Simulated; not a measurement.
# Phonons of Ba2N (R-3m), part 2 of 5

Question: is the lattice of Ba2N (R-3m) stable, and if so, what are its coupling constant and resistivity?

DFT PBEsol, scalar-relativistic, plane waves, PAW.

So far: The starting structure; Relaxation.

## Step 2: Relaxation (continued)

Valence density in the ac plane of the conventional cell at fractional y = 0.000, with atoms of Ba and N within 0.2 Å of it. It is the smooth field of the valence electrons, not physical close to the nuclei.

Values in e/Å³, 24 rows by 14 columns, each cell a mean:
```
1.9 1.5 0.8 0.3 0.2 0.2 0.2 0.2 0.2 0.2 0.2 0.5 1.0 1.7
0.1 0.1 0.1 0.1 0.2 0.3 0.4 0.4 0.4 0.2 0.1 0.1 0.1 0.1
0.0 0.0 0.0 0.0 0.1 0.1 0.1 0.2 0.1 0.1 0.1 0.0 0.0 0.0
0.0 0.0 0.0 0.0 0.0 0.0 0.0 0.0 0.0 0.0 0.0 0.0 0.0 0.0
0.1 0.1 0.1 0.0 0.0 0.0 0.0 0.0 0.0 0.0 0.0 0.1 0.1 0.1
1.0 1.0 0.8 0.5 0.2 0.1 0.0 0.0 0.1 0.1 0.3 0.6 0.9 1.0
0.7 1.0 1.3 0.9 0.4 0.1 0.1 0.1 0.1 0.2 0.6 1.1 1.2 0.8
0.7 0.6 0.4 0.2 0.2 0.2 0.2 0.2 0.2 0.2 0.2 0.3 0.5 0.6
0.0 0.1 0.1 0.1 0.1 0.2 0.3 0.3 0.2 0.2 0.1 0.1 0.1 0.0
0.0 0.0 0.1 0.1 0.2 0.3 0.4 0.4 0.3 0.2 0.1 0.1 0.0 0.0
0.0 0.0 0.0 0.0 0.1 0.1 0.1 0.1 0.1 0.1 0.1 0.0 0.0 0.0
0.0 0.0 0.0 0.0 0.0 0.0 0.0 0.0 0.0 0.0 0.0 0.0 0.0 0.0
0.0 0.0 0.0 0.0 0.0 0.0 0.0 0.0 0.0 0.0 0.0 0.0 0.0 0.0
0.0 0.0 0.0 0.1 0.1 0.1 0.2 0.2 0.2 0.1 0.1 0.0 0.0 0.0
0.0 0.0 0.1 0.1 0.2 0.3 0.4 0.4 0.3 0.2 0.1 0.1 0.0 0.0
0.1 0.1 0.1 0.1 0.1 0.2 0.2 0.3 0.2 0.2 0.1 0.1 0.1 0.1
0.9 0.8 0.6 0.3 0.2 0.2 0.2 0.2 0.2 0.2 0.2 0.4 0.7 0.9
0.6 1.0 1.3 0.9 0.4 0.1 0.1 0.1 0.1 0.2 0.6 1.2 1.3 0.8
0.8 0.8 0.6 0.3 0.1 0.1 0.0 0.0 0.0 0.1 0.2 0.4 0.7 0.8
0.1 0.0 0.0 0.0 0.0 0.0 0.0 0.0 0.0 0.0 0.0 0.0 0.0 0.1
0.0 0.0 0.0 0.0 0.0 0.0 0.0 0.0 0.0 0.0 0.0 0.0 0.0 0.0
0.0 0.0 0.0 0.1 0.1 0.1 0.2 0.2 0.2 0.1 0.1 0.0 0.0 0.0
0.2 0.2 0.1 0.1 0.2 0.3 0.4 0.4 0.3 0.2 0.2 0.1 0.2 0.2
2.4 1.9 1.0 0.4 0.2 0.1 0.1 0.1 0.1 0.2 0.3 0.6 1.4 2.2
```
Columns run along a (3.9 Å), rows up along c (22.5 Å), edges of the conventional cell, whose origin can differ from the input's. Atoms in or near the plane, at fractional coordinates: Ba at (0.00, 0.27), Ba at (0.00, 0.73), N at (0.00, 0.00).

The largest force is now 0.0021 eV/Å and the largest stress component 0.046 GPa.

## Step 3: Relaxing tightly for phonons

Residual forces and stress shift phonon frequencies, so the cell is relaxed again, with tight thresholds and the mesh and smearing of this input.

File input.yaml:

```yaml
crystal:
  lattice:
    - [1.9646608897, 1.1342974935, 7.4956745545]
    - [-1.9646608897, 1.1342974935, 7.4956745545]
    - [0.0, -2.2685949871, 7.4956745545]
  atoms:
    - { symbol: Ba, position: [0.2676055286, 0.2676055286, 0.2676055286] }
    - { symbol: Ba, position: [0.7323944714, 0.7323944714, 0.7323944714] }
    - { symbol: "N", position: [0.0, 0.0, 0.0] }
kpoints:
  mp_grid: { grid: [9, 9, 9] }
hamiltonian:
  xc: pbesol
scf:
  occupations: { method: methfessel_paxton, width: 0.2 }
output:
  forces: true
  stress: true
  eigenvalues: true
relax:
  adjacent_minimum: "off"
  f_tol: 0.001
  max_steps: 60
  cell: { stress_tol: 0.01 }
```

Run with:

```
dft run input.yaml --threads 4 --pin off --max-ram 10240MiB --backend cpu --events-out ev --progress --plain --runs-dir out
```

Numbers of over 12 decimals in the logs are rounded to 6 here.

The program printed:

```text
[the first part of the log is left out]
  E_paw        = -10402.964054  (= ΣΔE_a)
  E_vpaw       = -92.360300  (= ΣTr[D̂ρ^β])
  E_aug_tail   = 0.000082  (compensation charges beyond the density's cutoff)
  E_ewald      = -1179.323729
  E_core_change = 0.330965  (= ΣΔE_core)
  E_smearing   = -0.002191  (= −TS)
  E_closure    = 0.000000  (closes the sum)
  Σ components = -12105.298997   (vs F -12105.298997, Δ=0.00e0)
--- Forces (eV/Å), atoms counted from 1 ---
  atom   1  Ba    -0.00000000     0.00000000    -0.00020812
[...]
0.000000      -0.002858      -0.000000
        0.000000      -0.000000      -0.002094
  P = ⅓ Tr σ = -0.0026 GPa (-0.026 kbar)
--- Band table (eV; the first three rows and the last of 85) ---
[...]
--- Relaxed structure (4 steps of the walk, 3 accepted, 1 SCFs on fresh bases) ---
[...]
cell:  # Å, volume = 99.9962 Å³
    - [1.962987, 1.133331, 7.491311]
    - [-1.962987, 1.133331, 7.491311]
    - [0, -2.266662, 7.491311]
  atoms:
    - { symbol: Ba, position: [0.267550, 0.267550, 0.267550] }
    - { symbol: Ba, position: [0.732450, 0.732450, 0.732450] }
    - { symbol: N, position: [0, 0, 0] }
```

Run time: 9.3 s. Hardware: 4 threads of Intel Xeon 6975P-C (Granite Rapids), shared host; peak memory 0.62 GiB; 34 s of CPU time.

Little changed from the start: no atom moved by 0.005 Å and no cell edge by 0.1 %.

Numbers from this step:

```
pressure        : -0.002603 GPa
volume per atom : 33.33 Å³
```

The largest force is now 2.1e-4 eV/Å and the largest stress component 0.0029 GPa, small enough for phonons.

## Step 4: Phonons: q 2×2×2, k 6×6×6

Couplings are defined for a stable lattice alone, so phonons come first.

File input.yaml:

```yaml
crystal:
  lattice:
    - [1.9629871222, 1.1333311434, 7.4913107166]
    - [-1.9629871222, 1.1333311434, 7.4913107166]
    - [0.0, -2.2666622869, 7.4913107166]
  atoms:
    - { symbol: Ba, position: [0.2675496523, 0.2675496523, 0.2675496523] }
    - { symbol: Ba, position: [0.7324503477, 0.7324503477, 0.7324503477] }
    - { symbol: "N", position: [0.0, 0.0, 0.0] }
kpoints:
  mp_grid: { grid: [6, 6, 6] }
hamiltonian:
  xc: pbesol
scf:
  occupations: { method: methfessel_paxton, width: 0.2 }
output:
  eigenvalues: true
phonons:
  method: dfpt
  qmesh: [2, 2, 2]
  temperatures: { t_max: 1000, t_step: 50 }
  qpath:
    path:
      - [[0.0, 0.0, 0.0], [0.5, 0.5, 0.5], [0.81807501, 0.18192499, 0.5]]
      - [[0.5, -0.18192499, 0.18192499], [0.5, 0.0, 0.0], [0.0, 0.0, 0.0], [0.34096249, -0.34096249, 0.0]]
      - [[0.65903751, 0.0, 0.34096249], [0.5, 0.0, 0.5], [0.0, 0.0, 0.0]]
    npoints: 10
```

The program printed:

```text
[...]
Crystal: 3 atoms, lattice volume = 99.996 Å³
Basis set: ecut = 420 eV, 1981 PW (Γ), exchange–correlation on 108×108×108 points (8 copies of the dense FFT grid, shifted against one another)
Bands: 17, of which v1, the nominal top of the filled ones, is band 13 counted from 1 (12 counted from 0)
Symmetry: 12 space group operations
k-points: 32 of 216
[...]
SCF iter   1: F=—  HF=-12105.348122 eV  |F-HF|=—  |Δ(HF+E_count)|=         —  Δρ=1.34e-2  dr2=3.01e-1  ethr=1.77e-3  ⟨swp⟩=6.5  Hψ=3178  notcnv=0
[...]
SCF iter  10: F=-12105.300940 eV  HF=-12105.300940 eV  |F-HF|=1.82e-12  |Δ(HF+E_count)|=  2.91e-11  S|Δr|=    0.00e0  Δρ=6.34e-8  dr2=8.87e-12  ethr=1.00e-12  ⟨swp⟩=5.0  Hψ=2701  notcnv=0
SCF 1 converged in 10 iterations: F = -12105.300940 eV  dr2 = 8.87e-12
[...]
phonons: the bands overlap, so this run is a metal and interpolates without the dipole-dipole term. If the crystal is really an insulator or semiconductor, its LO-TO splitting is missing
NSCF: frozen V_eff on 32 k-points
[...]
DFPT response loops at q = (0, 0, 0) (fractional): preconditioner auto → Kerker (q_TF=auto, 2.165 Å⁻¹) (partly filled bands, converged f_vac=0.000); β = 1.00, the filter's whole step (`scf.mixing.beta` (0.50) is not read by the response loops under this deck's `scf.mixing.preconditioner`; to damp them name `kerker` or `kerker_dos`, under which they read `scf.mixing.beta`, and type it under 1.00, their step now; both keys bind the ground state too); Broyden in place of MSR1
[...]
SCF converged after 10 iterations
Stability not checked: this state was not tested for a lower state beside it, because cold or Methfessel-Paxton smearing, or corrected tetrahedra, fill the levels in a way that the test cannot read (fill_not_monotonic; see scf.lower_state_search)
Free energy (F): -12105.300940 eV
[...]
Internal energy: -12105.293761 eV  (E = F + TS)
E sigma→0 (E₀):  -12105.299145 eV
Entropy (-TS):   -0.007179 eV (-2.393 meV/atom)
Fermi energy:    8.127267 eV
[...]
--- Band table (eV; the first three rows and the last of 32) ---
  k-point 0: bands = [... 9 lower, 5.2190, 6.0559, 6.0559, 6.7068, 9.7591, 10.1150, 10.6705, 10.6705]
  k-point 1: bands = [... 9 lower, 5.5865, 5.8736, 6.1881, 7.4654, 9.2991, 10.0896, 10.3790, 11.0819]
  k-point 2: bands = [... 9 lower, 5.7219, 6.3708, 6.4771, 8.0290, 8.6352, 10.0283, 10.5789, 11.0623]
  k-point 31: bands = [... 9 lower, 5.1313, 6.0607, 6.0607, 7.4672, 8.5694, 10.3116, 10.7234, 10.7234]
--- Phonons (Γ-DFPT): 4 representative perturbations + reference (Σ response iterations 12) ---
  ASR residual: 1.150e-5 → 0.000e0 eV/Å²; symmetrization residual: 7.333e-7 eV/Å²
  ASR residual per site (eV/Å²): 1.15e-5 1.15e-5 1.12e-5
  Γ frequencies (cm⁻¹): 0.00 0.00 0.00 60.92 60.92 135.41 194.40 194.40 325.73
--- Phonons (arbitrary-q DFPT): 4 irreducible q on the 2×2×2 mesh ---
  q = [0.0000, 0.0000, 0.0000] (star 1, of the zone-centre solve; hermiticity 2.47e-7, symmetrization 1.56e-11): -0.00 0.00 0.00 60.92 60.92 135.41 194.40 194.40 325.73
  q = [0.0000, 0.0000, -0.5000] (star 3, 6 solved perturbations on 68 of 216 k-point pairs; hermiticity 5.00e-7, symmetrization 5.29e-14): 61.33 69.69 72.14 80.61 115.70 127.79 176.86 181.35 336.17
  q = [0.0000, -0.5000, -0.5000] (star 3, 4 solved perturbations in 360 linear systems a pass and spin channel, the states on 112 of 216 k-point pairs; hermiticity 4.80e-7, symmetrization 1.79e-10): 60.19 70.60 73.57 77.00 120.71 127.00 177.77 179.64 320.41
[...]
sum rule: each row above includes the acoustic sum rule's correction from the zone centre's row sums; it moved no ω² by more than (0.47 cm⁻¹)²
  mesh force constants: q→R imaginary residual 1.49e-17; ASR residual 1.150e-5 → 0.000e0 eV/Å²; symmetrization residual 3.702e-15 eV/Å²
  interpolated dispersion: 73 rows × 9 modes
  density of states and harmonic sums: on the 18×18×18 q-mesh, interpolated from the force constants of a 2×2×2 supercell (no non-analytic term)
  largest difference from the sums on the solved wave vectors: F 6.08e-2 eV, S 9.17e-5 and C_V 3.08e-5 eV/K
  zero-point energy: 0.073336 eV/cell   skipped modes (ω ≤ 0): 15, of them read as no rigid motion or as one in doubt: 12 (1.646e-2 modes/cell left out, lowest -9.77 cm⁻¹)   left out of the sums: 1.89e-3 of the cell's modes: C_V's classical limit lies that fraction below 3 k_B per atom; for a crystal, a wire or a layer, F and S can be off by more, and a phonons.interpolated_qmesh denser along its periods is the remedy for the sampling
```

It took 98 s on 4 threads; peak memory 1.3 GiB.

This step gave:

```
zero point energy                                                              : 0.07334 eV/cell
share of imaginary modes in the plain interpolation between solved wavevectors : 0.0016
highest frequency, solved or plainly interpolated                              : 336.2 cm⁻¹
Debye temperature (second moment)                                              : 288 K
```

Solved on the 2×2×2 mesh alone; all other wavevectors are interpolated. The phonon branches at the labelled points (cm⁻¹):

| point | branch 1 | branch 2 | branch 3 | branch 4 | branch 5 | branch 6 | branch 7 | branch 8 | branch 9 |
| --- | --- | --- | --- | --- | --- | --- | --- | --- | --- |
| Γ | 0 | 0 | 0 | 61 | 61 | 135 | 194 | 194 | 326 |
| halfway | 4 | 4 | 26 | 61 | 61 | 132 | 191 | 191 | 318 |
| T | 6 | 6 | 37 | 61 | 61 | 129 | 188 | 188 | 309 |
| halfway | 39 | 46 | 64 | 83 | 98 | 120 | 180 | 259 | 261 |
| H2 | 72 | 73 | 79 | 108 | 111 | 115 | 181 | 258 | 266 |
| jump to H0 | 72 | 73 | 79 | 108 | 111 | 115 | 181 | 258 | 266 |
| halfway | 70 | 74 | 75 | 93 | 114 | 122 | 178 | 214 | 311 |
| L | 61 | 70 | 72 | 81 | 116 | 128 | 177 | 181 | 336 |
| halfway | 25 | 36 | 68 | 72 | 98 | 124 | 188 | 245 | 292 |
| Γ | 0 | 0 | 0 | 61 | 61 | 135 | 194 | 194 | 326 |
| halfway | 33 | 49 | 66 | 89 | 100 | 122 | 186 | 265 | 274 |
| S0 | 73 | 73 | 80 | 109 | 112 | 112 | 181 | 262 | 263 |
| jump to S2 | 73 | 73 | 80 | 109 | 112 | 112 | 181 | 262 | 263 |
| halfway | 69 | 73 | 74 | 88 | 118 | 123 | 179 | 210 | 302 |
| F | 60 | 71 | 74 | 77 | 121 | 127 | 178 | 180 | 320 |
| halfway | 28 | 36 | 68 | 71 | 99 | 124 | 191 | 241 | 286 |
| Γ | 0 | 0 | 0 | 61 | 61 | 135 | 194 | 194 | 326 |

The phonon branches as a text plot (rows in cm⁻¹; labels by their first letter):

```
    329 |*                 *****      ***                       *
    315 | ****            *     *    *   *           *****     *
    300 |     **                 * **     *         *     *   *
    286 |       *   **  **        *        * ****  *       ***
    271 |        * *  **                    *     *
    257 |         *    *                   * *   **
    242 |        * **** **        **          ***           **
    228 |       *                *  *     *        *       *  *
    214 |                 *     *    *   *          *     *    *
    199 |**   **           *   *    ******               *   ****
    185 |  ********  ****** ********      *******************
    170 |          **      ***
    156 |
    142 |*                            ***                       *
    127 | ********* **    ************   *****      ************
    113 |          ***************           *********   ***
     98 |         *****  **       *        *****  **        *
     84 |       ****  **** ******* **     ***   *** ******** **
     69 |     ************************  *** *********************
     55 |****** ** **        ****  ** *** *****       *****  ** *
     41 |   **** ***            ***  *   * * *             **  *
     26 | **  ***                 ***   * ***               ***
     12 |*  ****                   * *  ***                  ****
     -3 |***                        ******                     **
         Γ   T        H|H    L        Γ          S|S   F        Γ
```

Lowest modes at the softest wavevector of the mesh. Modes at q = (0.500, 0.500, 0.500), with each element's share of the kinetic energy:

| mode | frequency (cm⁻¹) | Ba % | N % |
| --- | --- | --- | --- |
| 1 | 5.6 | 95 | 5 |
| 2 | 5.6 | 95 | 5 |
| 3 | 37.4 | 96 | 4 |
| 4 | 61.0 | 100 | 0 |
| 5 | 61.0 | 100 | 0 |
| 6 | 128.9 | 100 | 0 |

Displacements in mode 2 (5.6 cm⁻¹), the largest set to 1, in the home cell (x, y, z of the real part, then of the imaginary part):
```
Ba1 -0.19 -1.00  0.00 -0.21  0.04  0.00
Ba2  0.19  1.00  0.00  0.21 -0.04  0.00
N3   0.19  0.99  0.00  0.21 -0.04  0.00
```

Displacements in mode 4 (61.0 cm⁻¹), the largest set to 1, in the home cell:
```
Ba1 0.00 1.00 0.00
Ba2 0.00 1.00 0.00
N3  0.00 0.00 0.00
```

The modes has structure finer than the step of the table below, so its rows give means over 10 cm⁻¹, whole bins alone (the curve runs from -19.9 to 355 cm⁻¹). Peaks (cm⁻¹: height): Ba 72.1: 0.135, 121.7: 0.106; N 178.4: 0.0843, 239.7: 0.0219, 289.3: 0.0267.

Phonopy on the run's constants, 17x17x17 mesh, Gaussian sigma 2.7 cm⁻¹. Modes against wavenumber; means over each step; values in 1/cm⁻¹/cell:

| wavenumber (cm⁻¹) | Ba | N |
| --- | --- | --- |
| -10 | 0.00102 | 5.2e-5 |
| 0 | 0.00165 | 8.5e-5 |
| 10 | 0.00626 | 3.2e-4 |
| 20 | 0.0145 | 7.2e-4 |
| 30 | 0.0240 | 0.00116 |
| 40 | 0.0274 | 0.00132 |
| 50 | 0.0346 | 0.00138 |
| 60 | 0.0655 | 0.00133 |
| 70 | 0.117 | 0.00179 |
| 80 | 0.0657 | 9.6e-4 |
| 90 | 0.0378 | 5.3e-4 |
| 100 | 0.0282 | 2.2e-4 |
| 110 | 0.0474 | 2.2e-4 |
| 120 | 0.0886 | 2.3e-4 |
| 130 | 0.0293 | 1.1e-4 |
| 140 | 8.5e-4 | 3.4e-6 |
| 150 | 1.5e-7 | 0 |
| 160 | 0 | 4.0e-7 |
| 170 | 2.3e-4 | 0.00707 |
| 180 | 0.00253 | 0.0661 |
| 190 | 0.00159 | 0.0324 |
| 200 | 4.6e-4 | 0.0103 |
| 210 | 5.0e-4 | 0.0115 |
| 220 | 5.1e-4 | 0.0123 |
| 230 | 6.5e-4 | 0.0165 |
| 240 | 8.0e-4 | 0.0210 |
| 250 | 4.1e-4 | 0.0114 |
| 260 | 1.4e-4 | 0.00378 |
| 270 | 1.6e-4 | 0.00536 |
| 280 | 5.1e-4 | 0.0170 |
| 290 | 6.9e-4 | 0.0241 |
| 300 | 5.1e-4 | 0.0185 |
| 310 | 4.0e-4 | 0.0156 |
| 320 | 2.5e-4 | 0.0115 |
| 330 | 8.0e-5 | 0.00465 |
| 340 | 6.8e-6 | 4.5e-4 |
| 350 | 0 | 0 |

No LO-TO term; unit eigenvectors of the mass-weighted matrix. Modes at Γ, with each element's share of the kinetic energy:

| mode | frequency (cm⁻¹) | symmetry | Ba % | N % |
| --- | --- | --- | --- | --- |
| 1 | 0.0 | unnamed | 95 | 5 |
| 2 | 0.0 | unnamed | 95 | 5 |
| 3 | 0.0 | unnamed | 95 | 5 |
| 4 | 60.9 | Eg | 100 | 0 |
| 5 | 60.9 | Eg | 100 | 0 |
| 6 | 135.4 | A1g | 100 | 0 |
| 7 | 194.4 | Eu | 5 | 95 |
| 8 | 194.4 | Eu | 5 | 95 |
| 9 | 325.7 | A2u | 5 | 95 |

Displacements in mode 4 (60.9 cm⁻¹), the largest set to 1:
```
Ba1  0.00 -1.00  0.00
Ba2  0.00  1.00  0.00
N3   0.00  0.00  0.00
```

Displacements in mode 9 (325.7 cm⁻¹), the largest set to 1:
```
Ba1  0.00  0.00 -0.05
Ba2  0.00  0.00 -0.05
N3   0.00  0.00  1.00
```

Among the solved wavevectors the lowest mode, translations apart, is 5.6 cm⁻¹, so these are real on this k mesh.

## Step 5: Electron–phonon run: q 2×2×2, k 6×6×6, scattering 8×8×8

The cheapest meshes give a first estimate and the cost of a run.

Edit input.yaml of step 4 so:

```diff
@@ -27 +27,6 @@
     npoints: 10
+  electrical_resistivity:
+    mesh: [8, 8, 8]
+    temperatures: [20.0, 50.0, 77.0, 100.0, 150.0, 200.0, 300.0, 400.0, 600.0, 800.0]
+  superconductivity: { mesh: [8, 8, 8], eliashberg_equations: false }
+  electron_occupations: "off"
```

The program printed:

```text
[the first part of the log is left out]
  E_hartree    = 467.775842
  E_xc         = -393.805576
  E_vxc        = -348.081055  (∫ρ·V_xc dr)
  E_paw        = -10402.967144  (= ΣΔE_a)
  E_vpaw       = -92.365620  (= ΣTr[D̂ρ^β])
  E_aug_tail   = 0.000082  (compensation charges beyond the density's cutoff)
  E_ewald      = -1179.323729
  E_core_change = 0.330965  (= ΣΔE_core)
  E_smearing   = -0.007179  (= −TS)
  E_closure    = 0.000000  (closes the sum)
  Σ components = -12105.300940   (vs F -12105.300940, Δ=0.00e0)
--- Band table (eV; the first three rows and the last of 32) ---
  k-point 0: bands = ["-19.9036", "-19.7041", "-6.5503", "-4.5886", "-4.5886", "-4.5536", "-4.4689", "-4.4689", "-2.8040", "5.2190", "6.0559", "6.0559", "6.7068", "9.7591", "10.1150", "10.6705", "10.6705"]
  k-point 1: bands = ["-19.8551", "-19.6795", "-6.5116", "-5.0251", "-4.7972", "-4.7094", "-4.5255", "-4.4975", "-2.6683", "5.5865", "5.8736", "6.1881", "7.4654", "9.2991", "10.0896", "10.3790", "11.0819"]
  k-point 2: bands = ["-19.7486", "-19.6363", "-6.6214", "-5.5828", "-5.0857", "-4.9053", "-4.5904", "-4.5887", "-2.7355", "5.7219", "6.3708", "6.4771", "8.0290", "8.6352", "10.0283", "10.5789", "11.0623"]
  k-point 31: bands = ["-19.8996", "-19.7085", "-6.5016", "-4.6679", "-4.5849", "-4.5849", "-4.4728", "-4.4728", "-2.7421", "5.1313", "6.0607", "6.0607", "7.4672", "8.5694", "10.3116", "10.7234", "10.7234"]
--- Phonons (Γ-DFPT): 4 representative perturbations + reference (Σ response iterations 17) ---
  ASR residual: 1.070e-5 → 0.000e0 eV/Å²; symmetrization residual: 5.716e-8 eV/Å²
  ASR residual per site (eV/Å²): 1.07e-5 1.07e-5 8.94e-6
  Γ frequencies (cm⁻¹): 0.00 0.00 0.00 60.92 60.92 135.41 194.40 194.40 325.73
--- Phonons (arbitrary-q DFPT): 4 irreducible q on the 2×2×2 mesh ---
  q = [0.0000, 0.0000, 0.0000] (star 1, of the zone-centre solve; hermiticity 1.93e-8, symmetrization 1.56e-11): -0.00 -0.00 0.00 60.92 60.92 135.41 194.40 194.40 325.73
  q = [0.0000, 0.0000, -0.5000] (star 3, 6 solved perturbations on 68 of 216 k-point pairs; hermiticity 3.50e-8, symmetrization 7.43e-14): 61.33 69.69 72.14 80.61 115.70 127.79 176.86 181.35 336.17
  q = [0.0000, -0.5000, -0.5000] (star 3, 4 solved perturbations in 360 linear systems a pass and spin channel, the states on 112 of 216 k-point pairs; hermiticity 2.42e-8, symmetrization 1.57e-10): 60.19 70.60 73.57 77.00 120.71 127.00 177.77 179.64 320.41
  q = [-0.5000, -0.5000, -0.5000] (star 1, 4 solved perturbations in 200 linear systems a pass and spin channel, the states on 68 of 216 k-point pairs; hermiticity 1.69e-8, symmetrization 2.11e-10): 5.60 5.60 37.35 61.02 61.02 128.90 188.12 188.12 309.13
  sum rule: each row above includes the acoustic sum rule's correction from the zone centre's row sums; it moved no ω² by more than (0.42 cm⁻¹)²
  mesh force constants: q→R imaginary residual 1.49e-17; ASR residual 1.070e-5 → 0.000e0 eV/Å²; symmetrization residual 3.997e-15 eV/Å²
  interpolated dispersion: 73 rows × 9 modes
  density of states and harmonic sums: on the 18×18×18 q-mesh, interpolated from the force constants of a 2×2×2 supercell (no non-analytic term)
  largest difference from the sums on the solved wave vectors: F 6.08e-2 eV, S 9.17e-5 and C_V 3.08e-5 eV/K
  zero-point energy: 0.073336 eV/cell   skipped modes (ω ≤ 0): 15, of them read as no rigid motion or as one in doubt: 12 (1.646e-2 modes/cell left out, lowest -9.77 cm⁻¹)   left out of the sums: 1.89e-3 of the cell's modes: C_V's classical limit lies that fraction below 3 k_B per atom; for a crystal, a wire or a layer, F and S can be off by more, and a phonons.interpolated_qmesh denser along its periods is the remedy for the sampling
Error: electrical resistivity: the mode of lowest frequency at the wavevector [0.0000, 0.0000, 0.1250] is imaginary, -8.64 cm⁻¹ (written negative): every mode at the wavevectors of the force constants' own supercell is real, and this one is interpolated between them; take force constants of more repeats (phonons.supercell, under dfpt phonons.qmesh), or, with a block electrical_resistivity or superconductivity, name a file of force constants under which the crystal is stable (phonons.electron_phonon_force_constants)
The harmonic force constants that this run solved are whole in <dir>
```

Wall time 1.8 min (4 threads); peak memory 1.3 GiB.

The run ended with an error.

The program's message: “electrical resistivity: the mode of lowest frequency at the wavevector [0.0000, 0.0000, 0.1250] is imaginary, -8.64 cm⁻¹ (written negative): every mode at the wavevectors of the force constants' own s …”

The run stops because a mode is imaginary on the scattering mesh, where no scattering rate is defined; denser k meshes, other smearings and, between solved wavevectors, finer q meshes show whether the instability is real.

[end of part 2 of 5]

[Logs are printed without paths, hosts, clocks, repeated set-up lines and the standing remarks that a program may print on its own settings, such as how far it seeks lower states.]

[Hosts, paths, dates, database ids (printed as entryN), source tags and the programs' standing remarks are cut or masked in the printed files.]
